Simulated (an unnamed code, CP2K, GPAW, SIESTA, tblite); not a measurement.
# SIESTA runs on liquid (Na,Li)Cl at 1300 K (154 atoms), part 2 of 2

Wanted: SIESTA inputs and outputs for liquid (Na,Li)Cl at 1300 K (154 atoms), checked against a plane-wave reference.

Program: SIESTA 5.4.2; the method stands at each step. Banners, paths, timers and routine set-up lines are dropped from the logs unmarked, and long logs keep their key lines alone; longer cuts are marked. The potentials were converted by us to PSML.

So far. Step 4 (PBE, SZ, shift 0.02 Ry, mesh 500 Ry): Against the first run (13 %), the force difference from the reference is 49 %.

**5. PBE, DZ, shift 0.01 Ry, mesh 500 Ry**

Method: Kohn-Sham DFT, PBE, PseudoDojo 0.4.1 norm-conserving pseudopotentials (converted to PSML), numerical atomic orbitals (DZ), diagonalisation.

Contents of input.fdf:

```
SystemLabel cell
NumberOfAtoms 154
NumberOfSpecies 3
%block ChemicalSpeciesLabel
  1 11 Na
  2 3 Li
  3 17 Cl
%endblock ChemicalSpeciesLabel
LatticeConstant 1.0 Ang
%block LatticeVectors
  16.35220 0.00000 0.00000
  0.00000 16.35220 0.00000
  0.00000 0.00000 16.35220
%endblock LatticeVectors
PAO.BasisSize DZ
PAO.EnergyShift 0.01 Ry
PAO.Polarization.NonPerturbative T
XC.Functional GGA
XC.Authors PBE
MeshCutoff 500 Ry
%block kgrid_Monkhorst_Pack
  1 0 0 0.0
  0 1 0 0.0
  0 0 1 0.0
%endblock kgrid_Monkhorst_Pack
SolutionMethod diagon
OccupationFunction FD
ElectronicTemperature 580 K
SCF.Mixer.Method Pulay
SCF.Mixer.Weight 0.15
SCF.Mixer.History 8
SCF.Mix Hamiltonian
MaxSCFIterations 300
SCF.DM.Tolerance 1e-04
SCF.H.Tolerance 1.0e-3 eV
WriteForces T
Write.HirshfeldPop T
Write.VoronoiPop T
Write.DM F
Write.H F
XML.Write F
AtomicCoordinatesFormat Fractional
%block AtomicCoordinatesAndAtomicSpecies
[... 154 atom lines left out: the same atoms as in the first run ...]
%endblock AtomicCoordinatesAndAtomicSpecies
```

The run is started by

```bash
OMP_NUM_THREADS=1 mpirun -np 2 siesta < input.fdf > output.txt
```

The program printed:

```text
Version         : 5.4.2
reinit: System Name:
reinit: System Label: cell
initatom: Reading input for the pseudopotentials and atomic orbitals ----------
Species number:   1 Atomic number:   11 Label: Na
Species number:   2 Atomic number:    3 Label: Li
Species number:   3 Atomic number:   17 Label: Cl
Ground state valence configuration (from tables):   3s01  3p00  3d00  4f00
Ground state valence configuration (from tables):   2s01  2p00  3d00  4f00
Ground state valence configuration (from tables):   3s02  3p05  3d00  4f00
---- Processing specs for species: Na
[... lines left out ...]
        iscf     Eharris(eV)        E_KS(eV)     FreeEng(eV)     dDmax    Ef(eV) dHmax(eV)
[... lines left out ...]
SCF Convergence by DM+H criterion
[... lines left out ...]
SCF cycle converged after 10 iterations
[... lines left out ...]
   Max    1.221198
[... lines left out ...]
   Max    1.221198    constrained
Stress tensor Voigt[x,y,z,yz,xz,xy] (kbar):       35.95       40.03       41.41       -0.65        3.89       -1.92
[... lines left out ...]
siesta: FreeEng =    -87285.135606
[... lines left out ...]
siesta:         Fermi =      -4.110809
[... lines left out ...]
siesta:     0.002426   -0.000405    0.025848
siesta: Cell volume =       4372.487441 Ang**3
siesta: Pressure (static):
siesta:                Solid            Molecule  Units
siesta:          -0.00026602         -0.00029093  Ry/Bohr**3
siesta:          -0.02442526         -0.02671176  eV/Ang**3
siesta:         -39.13357777        -42.79695219  kBar
    Orbital volume contribution        =          77.576331 eV
    (Free)E + p_basis*V_orbitals       =      -87207.559275 eV
    (Free)Eharris+ p_basis*V_orbitals  =      -87207.559275 eV
Hirshfeld Atomic Populations:
Atom #   charge [q] valence [e]  Species
     1     0.302992    8.697008  Na
     2     0.341315    8.658685  Na
     3     0.285524    8.714476  Na
[...]
37     0.191249    2.808751  Li
    38     0.143874    2.856126  Li
    39     0.252551    2.747449  Li
[...]
78    -0.245359    7.245359  Cl
    79    -0.296343    7.296343  Cl
    80    -0.225268    7.225268  Cl
[...]
--------------------
 Total    -0.000003
Voronoi Atomic Populations:
Atom #   charge [q] valence [e]  Species
[...]
35     0.420267    8.579733  Na
    36     0.417021    8.582979  Na
[...]
76     0.194701    2.805299  Li
    77     0.187183    2.812817  Li
[...]
153    -0.256645    7.256645  Cl
   154    -0.292792    7.292792  Cl
--------------------
 Total    -0.000004
```

Against the reference:

```yaml
r_m_s_force_component: 0.3646 eV/Å
r_m_s_difference_of_force_components: 121.8 meV/Å
longest_difference_of_force_vectors: 501.1 meV/Å
force_difference_over_r_m_s_force: 40.25 %
slope_of_forces_against_the_reference_s: 1.145
correlation_of_force_components: 0.9502
spacing_of_highest_filled_and_lowest_empty_level: 2.499 eV
gap_difference: -0.6062 eV
pressure: -3.913 GPa
pressure_difference: -2.561 GPa
```

This is a coarse setting, run to see what it loses.

Against the first run (13 %), the force difference from the reference is 40 %, with 955 basis functions against 1571: the smaller basis costs accuracy.

**6. All runs compared**

Differences are against the plane-wave reference, forces as r.m.s. over components; share is that over the reference's r.m.s. force, slope the least-squares factor from reference forces to these. Total energies of different programs have different zeros and aren't compared.

```
                                                run  Δ force, r.m.s. (meV/Å)  share (%)  slope  Δ pressure (GPa)  Δ gap (eV)  cores  CPU time  memory (GiB)
                                          reference                        -          -      -                 -           -      8     8 min           6.6
        SIESTA PBE, DZP, shift 0.01 Ry, mesh 500 Ry                     38.5       12.7  1.048             -1.03      -0.138      4         -             -
SIESTA PBE, SZ, shift 0.01 Ry, mesh 500 Ry (coarse)                      123       40.7  1.099             -2.27       -1.23      1         -             -
SIESTA PBE, SZ, shift 0.02 Ry, mesh 500 Ry (coarse)                      149       49.3  1.035             -3.99       -1.50      1         -             -
SIESTA PBE, DZ, shift 0.01 Ry, mesh 500 Ry (coarse)                      122       40.2  1.145             -2.56      -0.606      2         -             -
```

Rows marked coarse were listed beforehand as settings not expected to be converged; some can still land near the reference.

CPU time is summed over cores on a shared host, where runs went side by side, so it is rough. Memory under MPI is the largest rank's times the ranks.

Further runs of this program without a result: SIESTA PBE, SZ, shift 0.02 Ry, mesh 500 Ry, order-N, radius 6.5 Å, eta -2.66 eV (stopped at the start).

**7. Outcome**

| Item | Value |
| --- | --- |
| nearest in forces | SIESTA PBE, DZP, shift 0.01 Ry, mesh 500 Ry, 13 % |

In words: The PBE run in local orbitals, coarse settings apart, differs by 13 % (SIESTA PBE, DZP, shift 0.01 Ry, mesh 500 Ry); basis, grid and potentials can all enter. Runs with settings chosen to be coarse differ by 40 % (SIESTA PBE, DZ, shift 0.01 Ry, mesh 500 Ry) to 49 % (SIESTA PBE, SZ, shift 0.02 Ry, mesh 500 Ry), their programs' other errors included. At the same functional, gaps differ from the reference's 3.10 eV by between -1.50 and -0.14 eV. In pressure, SIESTA PBE, SZ, shift 0.02 Ry, mesh 500 Ry misses by -4.0 GPa, at the same functional. The frame stands for 1300 K, but pressures are static and levels are smeared at 580 K. The network of bonds at the start is that of the classical potential that made the cell, and needn't be the one that DFT or experiment would give. The ion parameters were fitted for water, not for melts, so the starting structure of this cell may lie well off the real melt's. The electronic-structure runs sample only Γ, in a cell whose shortest periodic width is 16 Å.

[Also dropped from logs without a mark: logging warnings of Python, and SIESTA's first energy breakdown and zero terms.]

[Logs are printed without paths, hosts, clocks, repeated set-up lines and the standing remarks that a program may print on its own settings, such as how far it seeks lower states.]

[Hosts, paths, dates, database ids (printed as entryN), source tags and the programs' standing remarks are cut or masked in the printed files.]
